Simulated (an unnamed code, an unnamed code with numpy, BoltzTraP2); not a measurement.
# MgHgSe2 (invented, CuAu-ordered zincblende type): |S| of holes against n = N_ionised, fitted and tested on a withheld row

System: MgHgSe2 (invented, CuAu-ordered zincblende type), 1 Mg, 1 Hg and 2 Se in the cell, space group P-4m2. Cell as run: a = 4.357, b = 4.357, c = 6.049 Å, angles 90.0, 90.0, 90.0°, 4 atoms. From the study “What limits the mobility in MgHgSe2 (invented, CuAu-ordered zincblende type)”.

Method: DFT PBE, scalar-relativistic, plane waves, PAW (unnamed code). Settings shared by all rows: cutoff 420 eV. The relaxation-time mobilities include in-scattering, computed again from the inputs after a first pass without it. The continuum model cannot tell whether a carrier traps itself on a few atoms, as holes do in many halides and oxides. Two models stand side by side: the polaron model dresses the carrier and counts polar modes alone, while the relaxation-time model keeps the bare mass and adds acoustic and impurity scattering, so their mobilities need not agree. Hellwarth's formula also reads low where kT is well under the phonon energy, by about 3kT/2ħω. These are closed-form models on parabolic, isotropic bands, good for trends.

Parabolic valleys; elastic rates added, polar scattering with in-scattering (Rode's ladder).

Results; the value marked ? is withheld:

| n = N_ionised (cm⁻³) | \|S\| of holes (μV/K) |
| --- | --- |
| 1.000e15 | 1149 |
| 1.000e16 | 951 |
| 1.000e17 | 754 |
| 1.000e18 | ? |
| 1.000e19 | 376 |
| 1.000e20 | 192 |

Fit the rows given and predict the |S| of holes at n = N_ionised = 1.000e18 cm⁻³.

**Law.** For a non-degenerate semiconductor the Seebeck coefficient moves by (k/e) ln 10 = 198 μV/K for each decade of carriers, a straight line in log10 n. Only rows with |S| over 200 μV/K (a picked bound, near the onset of degeneracy) and past any maximum of |S| are used. In symbols, S = c0 + c1 log10 n, with |S| of holes in μV/K.

**Fit.** Least squares on 4 rows: the means are 16.75 for log10 n and 807.5 for the value; the sums about the means are Sxx = 8.75 and Sxy = -1689.5. So c1 = Sxy/Sxx = -193.09 and c0 = 807.5 − c1 × 16.75 = 4041.69.

| n = N_ionised (cm⁻³) | log10 n | computed | fit | computed − fit |
| --- | --- | --- | --- | --- |
| 1.000e15 | 15 | 1149 | 1145.3 | 3.7 |
| 1.000e16 | 16 | 951 | 952.2 | -1.2 |
| 1.000e17 | 17 | 754 | 759.2 | -5.2 |
| 1.000e19 | 19 | 376 | 373.0 | 3.0 |

The slope is -193 μV/K a decade, 97 % of the non-degenerate 198.

**Prediction.** At n = N_ionised = 1.000e18 cm⁻³, log10 n = 18, so the law predicts 566.1 μV/K. The computed value is 562 μV/K, 4.1 below the prediction (0.7 % of it). The row lies between fitted rows, so this is an interpolation. The miss is about equal to the rms residual of the fit, 3.6.

Measured cost of this study's runs, whether or not they are used above (PBE, MgHgSe2, 4 atoms), all on 2 threads of Arm Neoverse V2, shared host:

| program | run | k-mesh | cutoff | dense mesh | runs | wall time |
| --- | --- | --- | --- | --- | --- | --- |
| unnamed code | SCF | 4×4×4 | 420 eV | – | 1 | 2.2 s |
| unnamed code | cell relaxation | 6×6×4 | 420 eV | – | 1 | 20 s |
| unnamed code | cell relaxation | 8×8×6 | 420 eV | – | 2 | 42 to 53 s each |
| unnamed code | SCF, dense-mesh levels and bands, from a saved state | 8×8×6 | 420 eV | 14×14×10 | 1 | 44 s |
| unnamed code | SCF and states at listed k-points, from a saved state | 8×8×6 | 420 eV | – | 1 | 41 s |
| BoltzTraP2 | BoltzTraP2 interpolation and integration | – | – | 14×14×10 | 1 | 3.3 s |
| unnamed code | relaxation of atoms and states at listed k-points | 6×6×6 | 420 eV | – | 6 | 19 to 48 s each |
| unnamed code | relaxation of atoms | 6×6×6 | 420 eV | – | 2 | 37 to 65 s each |
| unnamed code | SCF | 6×6×6 | 420 eV | – | 1 | 19 s |
| unnamed code | DFPT phonons | 8×8×6 | 420 eV | – | 1 | 6.7 min |

[Hosts, paths, dates, database ids (printed as entryN), source tags and the programs' standing remarks are cut or masked in the printed files.]
